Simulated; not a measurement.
# Stack of 1T-CdCl2 under 1T-PtSe2, shifted by two thirds of the diagonal in a perpendicular field

What dipole does a perpendicular field induce in the stack of 1T-CdCl2 under 1T-PtSe2, shifted by two thirds of the diagonal, and does the gap follow? A positive field points along +c.

Main program and level: unnamed code; plane-wave DFT, PBE-D3(BJ), built-in PAW.

**1. The starting structure**

The cell holds 6 atoms: 2 Cl, 1 Cd, 2 Se and 1 Pt. Its edges and angles: a = 3.830 Å, b = 3.830 Å, c = 45.357 Å, α = 90.0°, β = 90.0°, γ = 120.0°. Regions: layer 1: 1T-CdCl2, 3 atoms (2 Cl and 1 Cd); layer 2: 1T-PtSe2, 3 atoms (2 Se and 1 Pt). Vacuum lies along c.

**2. Relaxation**

The starting cell is a guess, so the in-plane lattice and the atoms are relaxed first, with the slab cut off from its images along the normal.

input.yaml

```yaml
crystal:
  lattice:
    - [3.83, 0.0, 0.0]
    - [-1.915, 3.3168772965, 0.0]
    - [0.0, 0.0, 45.356572178]
  atoms:
    - { symbol: Cl, position: [0.6666666667, 0.3333333333, 0.4211076605] }
    - { symbol: Cd, position: [0.0, 0.0, 0.4408275633] }
    - { symbol: Cl, position: [0.3333333333, 0.6666666667, 0.460547466] }
    - { symbol: Se, position: [0.3333333333, 0.6666666667, 0.5288947826] }
    - { symbol: Pt, position: [0.6666666667, 0.3333333333, 0.553893561] }
    - { symbol: Se, position: [0.0, 0.0, 0.5788923395] }
  periodic: [true, true, false]
kpoints:
  mp_grid: { grid: [12, 12, 1] }
hamiltonian:
  xc: pbe
  dispersion: d3bj
scf:
  occupations: { method: fermi_dirac, width: 0.05 }
  convergence: { dr2_threshold: 1.0e-09 }
relax:
  f_tol: 0.004
  max_steps: 90
  cell: {}
output:
  write_potential: true
  write_density: true
  volumetric_format: npy
```

The run is started by

```
dft run input.yaml --threads 2 --pin off --max-ram 4096MiB --backend cpu --events-out ev --progress --plain --runs-dir out
```

Numbers of over 12 decimals in the logs are rounded to 6 here.

What it wrote:

```text
Warning: relax.cell: scf.convergence.dr2_threshold = 1e-9 eV is looser than the 2.03840373688e-10 eV advised for a relaxation that steers and ends on the stress (1e-10 eV for each atom of the cell: 6, times the square of relax.cell.stress_2d_tol = 0.05 N/m over 17.2 Å (the atoms' height at the walk's start and 5 Å past either face), 2.914e-2 GPa, over a crystal's default 0.05). What an SCF threshold leaves in a stress goes as its square root, and in the free energy as the threshold itself, and one threshold admits the most on a small cell: [figures from the program's tests cut] Set scf.convergence.dr2_threshold to 2.03840373688e-10 eV or tighter. [rest of the remark cut]
Engine: dft, x86_64-unknown-linux-gnu
Pseudopotentials: kind: paw
Pseudopotential: Cl, paw, valence charge 7, recommended cutoff 420 eV (normal), Cl.paw
Pseudopotential: Cd, paw, valence charge 20, recommended cutoff 420 eV (normal), Cd.paw
Pseudopotential: Se, paw, valence charge 16, recommended cutoff 420 eV (normal), Se.paw
Pseudopotential: Pt, paw, valence charge 18, recommended cutoff 420 eV (normal), Pt.paw
Functional definition: PBE
  parameter kappa = 0.804
  parameter beta = 0.066725
  exchange = pbe_x(kappa = kappa, mu = beta*pi^2/3)
  correlation = pbe_c(beta = beta)
Crystal: 6 atoms, lattice volume = 576.194 Å³
Basis set: ecut = 420 eV, 11215 PW (Γ), exchange–correlation on 54×54×640 points (8 copies of the dense FFT grid, shifted against one another)
Bands: 51, of which v1, the nominal top of the filled ones, is band 42 counted from 1 (41 counted from 0)
Symmetry: 6 space group operations
Space group: P3m1 (ITA 156), of the structure as read, at distance tolerance 8.3e-5 Å
k-points: 19 of 144 (time reversal used)
Non-local potential: Cl, projectors of the file, l = 0: 2, l = 1: 2, l = 2: 2
Non-local potential: Cd, projectors of the file, l = 0: 3, l = 1: 2, l = 2: 2, l = 3: 1
Non-local potential: Se, projectors of the file, l = 0: 2, l = 1: 2, l = 2: 3, l = 3: 1
Non-local potential: Pt, projectors of the file, l = 0: 3, l = 1: 2, l = 2: 2, l = 3: 1
PAW form: soft (Blöchl's): semilocal exchange-correlation on the pseudo side does not see the compensation charge
PAW one-centre angular grid: Cl, 110 points (default); XC on 64 Gauss nodes
PAW one-centre angular grid: Cd, 590 points (default); XC on 64 Gauss nodes
PAW one-centre angular grid: Se, 590 points (default); XC on 64 Gauss nodes
PAW one-centre angular grid: Pt, 590 points (default); XC on 64 Gauss nodes
Initial density: superposition of atomic densities (neutral atoms: chi_scale 0, normalization atom), corrected by the library's trained network
Initial wavefunctions: pseudopotential atomic-orbital guess
Functional: x = pbe(κ = 0.804, μ = 0.219515), c = pbe(β = 0.066725)
SCF iter   1: F=—  HF=-33877.911092 eV  |F-HF|=—  |Δ(HF+E_count)|=         —  Δρ=1.41e-3  dr2=2.91e-2  ethr=1.77e-3  ⟨swp⟩=14.4  Hψ=6024  notcnv=0  defer=26
preconditioner: auto → Resta (q_TF=auto, 1.979 Å⁻¹)  ε∞=1.9  [insulator: Δε(μ)=0.911 eV  Ē_g=11.502 eV  σ=0.050 eV  W_gap=1.00  n_scr=82 (ndim 8)  ℏωp=10.7 eV  f_vac=0.768  D(μ)=0.00/eV (n_scr^D=0)  ε∞_Penn≈1.9  vacuum switching on, ρ_ref=9.6e-3 e/Å³]
SCF iter   2: F=—  HF=-33877.909694 eV  |F-HF|=—  |Δ(HF+E_count)|=   1.40e-3  Δρ=1.03e-3  dr2=2.49e-2  ethr=3.47e-5  ⟨swp⟩=3.7  Hψ=2538  notcnv=0  defer=55
SCF iter   3: F=—  HF=-33877.908910 eV  |F-HF|=—  |Δ(HF+E_count)|=   7.84e-4  Δρ=6.47e-4  dr2=1.85e-2  ethr=2.96e-5  ⟨swp⟩=2.9  Hψ=1458  notcnv=0  defer=55
SCF iter   4: F=—  HF=-33877.907180 eV  |F-HF|=—  |Δ(HF+E_count)|=   1.73e-3  Δρ=2.60e-4  dr2=8.57e-4  ethr=2.20e-5  ⟨swp⟩=2.6  Hψ=1351  notcnv=0  defer=55
SCF iter   5: F=—  HF=-33877.907233 eV  |F-HF|=—  |Δ(HF+E_count)|=   5.29e-5  Δρ=1.20e-4  dr2=8.32e-5  ethr=1.02e-6  ⟨swp⟩=3.1  Hψ=1802  notcnv=0  defer=53
SCF iter   6: F=—  HF=-33877.907265 eV  |F-HF|=—  |Δ(HF+E_count)|=   3.19e-5  Δρ=3.92e-5  dr2=6.95e-6  ethr=9.90e-8  ⟨swp⟩=3.0  Hψ=1848  notcnv=0  defer=53
SCF iter   7: F=—  HF=-33877.907395 eV  |F-HF|=—  |Δ(HF+E_count)|=   1.30e-4  Δρ=1.57e-5  dr2=1.11e-6  ethr=8.27e-9  ⟨swp⟩=2.9  Hψ=1853  notcnv=0  defer=54
SCF iter   8: F=—  HF=-33877.907396 eV  |F-HF|=—  |Δ(HF+E_count)|=   1.11e-6  Δρ=4.79e-6  dr2=1.26e-7  ethr=1.32e-9  ⟨swp⟩=3.2  Hψ=1743  notcnv=0  defer=54
SCF iter   9: F=—  HF=-33877.907396 eV  |F-HF|=—  |Δ(HF+E_count)|=   2.00e-7  Δρ=1.27e-6  dr2=9.03e-9  ethr=1.51e-10  ⟨swp⟩=2.8  Hψ=1804  notcnv=0  defer=54
SCF iter  10: F=—  HF=-33877.907396 eV  |F-HF|=—  |Δ(HF+E_count)|=   2.78e-8  Δρ=4.98e-7  dr2=1.50e-9  ethr=1.07e-11  ⟨swp⟩=3.1  Hψ=2060  notcnv=0  defer=54
SCF iter  11: F=-33877.907396 eV  HF=-33877.907396 eV  |F-HF|=1.75e-10  |Δ(HF+E_count)|=   7.65e-9  Δρ=1.11e-7  dr2=1.18e-10  ethr=1.19e-12  ⟨swp⟩=11.8  Hψ=6793  notcnv=0
SCF 1 converged in 11 iterations: F = -33877.907396 eV  dr2 = 1.18e-10
  greatest PAW one-centre occupation: 1.000 electrons in one spin orbital (limit 2), on the Cd atom at site 1 (counted from 0), in its partial waves of l = 0
relax step   1: F+E_penalty+E_count = -33877.90739634 eV  Δ(F+E_penalty+E_count) = +0.000e0 eV  max|allowed force component| = 4.665e0 eV/Å  Δτ_max = 0.0000 Å  P = +18.885 N/m  Ω = 576.194 Å³  fix = [c, alpha, beta]  reactions: c +0.000 N/m  (11 SCF iters, accepted)
Crystal: 6 atoms, lattice volume = 585.557 Å³
Basis set: ecut = 420 eV, 11503 PW (Γ), exchange–correlation on 54×54×640 points (8 copies of the dense FFT grid, shifted against one another)
Initial density: handed on by an earlier stage of this run
Initial wavefunctions: those handed on with the density
iter 1 solved again at ethr=1.08e-4 eV; its pass at ethr=3.10e-3 eV (dr2=9.06e-2 eV) is discarded
SCF iter   1: F=—  HF=-33879.355651 eV  |F-HF|=—  |Δ(HF+E_count)|=         —  Δρ=3.18e-3  dr2=9.06e-2  ethr=1.08e-4  ⟨swp⟩=4.7  Hψ=5909  notcnv=0  defer=1
preconditioner: auto → Resta (q_TF=auto, 1.974 Å⁻¹)  ε∞=1.9  [insulator: Δε(μ)=0.859 eV  Ē_g=11.271 eV  σ=0.050 eV  W_gap=1.00  n_scr=82 (ndim 8)  ℏωp=10.6 eV  f_vac=0.763  D(μ)=0.00/eV (n_scr^D=0)  ε∞_Penn≈1.9  vacuum switching on, ρ_ref=9.2e-3 e/Å³]
SCF iter   2: F=—  HF=-33879.345526 eV  |F-HF|=—  |Δ(HF+E_count)|=   1.01e-2  Δρ=2.14e-3  dr2=9.11e-2  ethr=1.08e-4  ⟨swp⟩=4.6  Hψ=2063  notcnv=0  defer=22
SCF iter   3: F=—  HF=-33879.340671 eV  |F-HF|=—  |Δ(HF+E_count)|=   4.86e-3  Δρ=1.42e-3  dr2=5.18e-2  ethr=1.08e-4  ⟨swp⟩=3.4  Hψ=1388  notcnv=0  defer=40
SCF iter   4: F=—  HF=-33879.336736 eV  |F-HF|=—  |Δ(HF+E_count)|=   3.93e-3  Δρ=8.23e-4  dr2=6.83e-3  ethr=6.17e-5  ⟨swp⟩=2.0  Hψ=1107  notcnv=0  defer=48
[...]
relax step   6: F+E_penalty+E_count = -33880.57513400 eV  Δ(F+E_penalty+E_count) = -1.380e-1 eV  max|allowed force component| = 1.904e-1 eV/Å  Δτ_max = 0.1988 Å  P = -1.061 N/m  Ω = 565.766 Å³  energy of the carried Pulay correction = +5.226e-4 eV  fix = [c, alpha, beta]  reactions: c -0.000 N/m  (13 SCF iters, accepted)
relax step   7: F+E_penalty+E_count = -33880.63211097 eV  Δ(F+E_penalty+E_count) = -5.698e-2 eV  max|allowed force component| = 1.174e-1 eV/Å  Δτ_max = 0.1666 Å  P = -0.111 N/m  Ω = 553.656 Å³  energy of the carried Pulay correction = +1.142e-3 eV  fix = [c, alpha, beta]  reactions: c -0.000 N/m  (12 SCF iters, accepted)
relax step   8: F+E_penalty+E_count = -33880.64128327 eV  Δ(F+E_penalty+E_count) = -9.172e-3 eV  max|allowed force component| = 5.524e-2 eV/Å  Δτ_max = 0.0904 Å  P = +0.096 N/m  Ω = 552.870 Å³  energy of the carried Pulay correction = +1.182e-3 eV  fix = [c, alpha, beta]  reactions: c +0.000 N/m  (12 SCF iters, accepted)
relax step   9: F+E_penalty+E_count = -33880.64176810 eV  Δ(F+E_penalty+E_count) = -4.848e-4 eV  max|allowed force component| = 2.358e-2 eV/Å  Δτ_max = 0.0259 Å  P = -0.120 N/m  Ω = 552.961 Å³  energy of the carried Pulay correction = +1.178e-3 eV  fix = [c, alpha, beta]  reactions: c -0.000 N/m  (10 SCF iters, accepted)
relax step  10: F+E_penalty+E_count = -33880.64188066 eV  Δ(F+E_penalty+E_count) = -1.126e-4 eV  max|allowed force component| = 8.124e-4 eV/Å  Δτ_max = 0.0053 Å  P = -0.007 N/m  Ω = 552.433 Å³  energy of the carried Pulay correction = +1.205e-3 eV  fix = [c, alpha, beta]  reactions: c -0.000 N/m  (8 SCF iters, accepted)
Initial wavefunctions: pseudopotential atomic-orbital guess (no wavefunctions were taken with the density)
iter 1 solved again at ethr=2.19e-6 eV; its pass at ethr=3.10e-3 eV (dr2=1.84e-3 eV) is discarded
SCF iter   1: F=—  HF=-33880.640686 eV  |F-HF|=—  |Δ(HF+E_count)|=         —  Δρ=4.01e-5  dr2=1.46e-6  ethr=2.19e-6  ⟨swp⟩=5.1  Hψ=9762  notcnv=0
eigensolver tolerance schedule: the retry pair's looser diagonalisation over-reported the residual by 1261.09 of it (diagonalisation noise at 8.37 of the residual, at the tolerance the schedule requests for it); recorded, not acted on — ethr = c·dr2/N_el stays at c = 1.0e-1
preconditioner: auto → Resta (q_TF=auto, 1.993 Å⁻¹)  ε∞=2.0  [insulator: Δε(μ)=1.407 eV  Ē_g=11.057 eV  σ=0.050 eV  W_gap=1.00  n_scr=70 (ndim 8)  ℏωp=10.9 eV  f_vac=0.732  D(μ)=0.00/eV (n_scr^D=0)  ε∞_Penn≈2.0  vacuum switching on, ρ_ref=8.9e-3 e/Å³]
SCF iter   2: F=—  HF=-33880.640790 eV  |F-HF|=—  |Δ(HF+E_count)|=   1.04e-4  Δρ=1.88e-5  dr2=3.49e-7  ethr=1.74e-9  ⟨swp⟩=4.4  Hψ=2890  notcnv=0
SCF iter   3: F=—  HF=-33880.640790 eV  |F-HF|=—  |Δ(HF+E_count)|=   3.02e-7  Δρ=4.87e-6  dr2=6.88e-8  ethr=4.16e-10  ⟨swp⟩=2.6  Hψ=1779  notcnv=0
SCF iter   4: F=—  HF=-33880.640790 eV  |F-HF|=—  |Δ(HF+E_count)|=   1.84e-8  Δρ=2.46e-6  dr2=6.42e-8  ethr=8.19e-11  ⟨swp⟩=3.0  Hψ=2121  notcnv=0
SCF iter   5: F=—  HF=-33880.640790 eV  |F-HF|=—  |Δ(HF+E_count)|=   8.22e-9  Δρ=7.06e-7  dr2=6.32e-9  ethr=7.65e-11  ⟨swp⟩=2.9  Hψ=1282  notcnv=0
SCF iter   6: F=—  HF=-33880.640790 eV  |F-HF|=—  |Δ(HF+E_count)|=  1.09e-10  Δρ=3.93e-7  dr2=1.08e-9  ethr=7.52e-12  ⟨swp⟩=3.0  Hψ=1558  notcnv=0
SCF iter   7: F=-33880.640790 eV  HF=-33880.640790 eV  |F-HF|=2.04e-10  |Δ(HF+E_count)|=  1.53e-10  Δρ=1.77e-7  dr2=1.06e-10  ethr=1.19e-12  ⟨swp⟩=18.3  Hψ=7000  notcnv=0
SCF 11 converged in 7 iterations: F = -33880.640790 eV  dr2 = 1.06e-10
relax step  11: F+E_penalty+E_count = -33880.64079016 eV  Δ(F+E_penalty+E_count) = +1.090e-3 eV  max|allowed force component| = 9.142e-4 eV/Å  Δτ_max = 0.0000 Å  P = -0.009 N/m  Ω = 552.433 Å³  fix = [c, alpha, beta]  reactions: c -0.000 N/m  stress off target by 9.30e-3 N/m on what of the cell is left free  SCF on the basis re-selected at this cell (its energy is not comparable with the rows above)  (7 SCF iters)
basis re-selected at this cell: Δ(F+E_penalty+E_count) = +1.090e-3 eV, ΔP = -0.003 N/m vs the last step (what re-selecting the basis moved, of the pressure what is left beyond the Pulay correction that the steps carried, after the strain that the cell walked since its last selection, with what the two solves' SCF thresholds leave and, on support functions, any second-order correction that the steps lacked; it is no m [...]
WARN: The output density's exchange-correlation potential varies sharply where the density is thin. Do not read a vacuum level from v_tot or v_xc, or from such a field of the output density. On a cell that repeats whose density bears no net charge and no dipole along the vacuum's axis use v_es (v_loc + v_h of the components); under efield.dipole_correction with no amplitude use v_es + v_field, which holds any externa [...]
SCF converged after 7 iterations
Free energy (F): -33880.640790 eV
Harris-Foulkes:  -33880.640790 eV  (|F-HF|=2.04e-10)
Internal energy: -33880.640790 eV  (E = F + TS)
E sigma→0 (E₀):  -33880.640790 eV
Entropy (-TS):   -0.000000 eV (-0.000 meV/atom)
Fermi energy:    -4.971147 eV
--- Per-component energies (eV) ---
  E_band       = -2815.167677
  E_kinetic    = 1699.738498
  E_local      = -407646.958151  (includes V_loc(G=0)·N_el)
  E_nonlocal   = -898.353335
  E_hartree    = 202691.565532
  E_xc         = -859.832583
  E_vxc        = -963.043168  (∫ρ·V_xc dr)
  E_paw        = -18681.329449  (= ΣΔE_a)
  E_vpaw       = -389.683426  (= ΣTr[D̂ρ^β])
  E_aug_tail   = -0.000804  (compensation charges beyond the density's cutoff)
  E_ewald      = 189816.124600
  E_disp       = -1.595098  (pairwise vdW)
  E_smearing   = -0.000000  (= −TS)
  E_closure    = 0.000000  (closes the sum)
  Σ components = -33880.640790   (vs F -33880.640790, Δ=0.00e0)
--- Forces (eV/Å), atoms counted from 1 ---
  atom   1  Cl     0.00000000    -0.00000000     0.00037846
  atom   2  Cd     0.00000000     0.00000000    -0.00066730
  atom   3  Cl     0.00000000     0.00000000    -0.00071374
  atom   4  Se    -0.00000000     0.00000000     0.00023765
  atom   5  Pt     0.00000000    -0.00000000    -0.00014995
  atom   6  Se    -0.00000000    -0.00000000     0.00091403
  max |Σ_I F_I| component: 8.56e-7 eV/Å
--- 2D stress c σ (N/m, compression-positive) ---
       -0.009302       0.000000      -0.000000
        0.000000      -0.009302       0.000000
       -0.000000       0.000000      -0.000000
  P = ½ c Tr σ = -0.0093 N/m
--- Band table (eV; the first three rows and the last of 19) ---
  k-point 0: bands = [... 38 lower, -6.8722, -6.2225, -5.7401, -5.7401, -3.8574, -2.7517, -2.7517, -1.5962, ... 5 higher]
  k-point 1: bands = [... 38 lower, -7.1383, -6.0929, -5.7615, -5.7382, -3.6645, -3.2342, -2.8624, -1.3290, ... 5 higher]
  k-point 2: bands = [... 38 lower, -7.6076, -5.8973, -5.8135, -5.8086, -4.0483, -3.2439, -3.0613, -0.7482, ... 5 higher]
  k-point 18: bands = [... 38 lower, -8.1939, -7.8728, -6.6677, -6.6421, -3.9014, -3.8840, -2.6025, 0.1204, ... 5 higher]
  the weakly bound empty levels are not read free of the cell's end (no_gap_told)
--- Relaxed structure (10 steps of the walk, 10 accepted, 1 SCFs on fresh bases) ---
  F+E_penalty+E_count = -33880.64079016 eV   max|allowed force component| = 9.142e-4 eV/Å   (the final SCF, on the basis selected at the relaxed cell)
  cell:  # Å, volume = 552.4326 Å³
    - [3.750198, 0, 0]
    - [-1.875099, 3.247767, 0]
    - [0, 0, 45.356572178]
  atoms:
    - { symbol: Cl, position: [0.666667, 0.333333, 0.393283] }
    - { symbol: Cd, position: [-2.5128089457476347e-17, 0, 0.426494] }
    - { symbol: Cl, position: [0.333333, 0.666667, 0.459651] }
    - { symbol: Se, position: [0.333333, 0.666667, 0.539621] }
    - { symbol: Pt, position: [0.666667, 0.333333, 0.568224] }
    - { symbol: Se, position: [3.155181025034682e-17, 0, 0.596891] }
```

The job ended after 12 min (2 threads of Intel Xeon at 2.50GHz (Skylake/Cascade Lake), shared host; peak memory 1.1 GiB).

Relaxation path:

| step | energy less that of the first step (eV) | largest force component (eV/Å) | volume (Å³) |
| --- | --- | --- | --- |
| 1 | 0.0000 | 4.6653 | 576.19 |
| 2 | -1.4293 | 2.6544 | 585.56 |
| 3 | -1.9963 | 1.4618 | 588.62 |
| 4 | -2.3181 | 0.7178 | 587.17 |
| 5 | -2.5298 | 0.2831 | 579.49 |
| 6 | -2.6677 | 0.1904 | 565.77 |
| 7 | -2.7247 | 0.1174 | 553.66 |
| 8 | -2.7339 | 0.0552 | 552.87 |
| 9 | -2.7344 | 0.0236 | 552.96 |
| 10 | -2.7345 | 0.0008 | 552.43 |
| 11* | -2.7334 | 0.0009 | 552.43 |

Relaxation steps marked * repeat the geometry before them on a plane-wave basis chosen anew for their cell, so energy and pressure can jump there.

Forces are held to the 6 operations that the run works with; a distortion that breaks them can't arise in this run.

| cell as run | before | after | change |
| --- | --- | --- | --- |
| a (Å) | 3.830 | 3.750 | -2.1 % |
| b (Å) | 3.830 | 3.750 | -2.1 % |

The atoms that moved most (Å, along periodic axes as changes of fractional coordinates times the final cell, across vacuum about the mean position):

| atom | dx | dy | dz | length |
| --- | --- | --- | --- | --- |
| Cl1 | 0.000 | 0.000 | -1.262 | 1.262 |
| Se6 | 0.000 | 0.000 | 0.816 | 0.816 |
| Cd2 | 0.000 | 0.000 | -0.650 | 0.650 |
| Pt5 | 0.000 | 0.000 | 0.650 | 0.650 |
| Se4 | 0.000 | 0.000 | 0.486 | 0.486 |
| Cl3 | 0.000 | 0.000 | -0.041 | 0.041 |

The relaxed structure:

```xyz
6
Lattice="3.7502 0.0000 0.0000 -1.8751 3.2478 0.0000 0.0000 0.0000 45.3566" Properties=species:S:1:pos:R:3
Cl    1.8751    1.0826   17.8380
Cd    0.0000    0.0000   19.3443
Cl    0.0000    2.1652   20.8482
Se    0.0000    2.1652   24.4753
Pt    1.8751    1.0826   25.7727
Se    0.0000    0.0000   27.0729
```

The lattice constant a goes from 3.830 to 3.750 Å.

[end of part 1 of 2]

[Logs are printed without paths, hosts, clocks, repeated set-up lines and the standing remarks that a program may print on its own settings, such as how far it seeks lower states.]

[Hosts, paths, dates, database ids (printed as entryN), source tags and the programs' standing remarks are cut or masked in the printed files.]

[Maps of the electrostatic potential energy from the program leave out the sawtooth potential of an applied field or a dipole correction, so their vacuum need not be flat; planar profiles and work functions include it.]
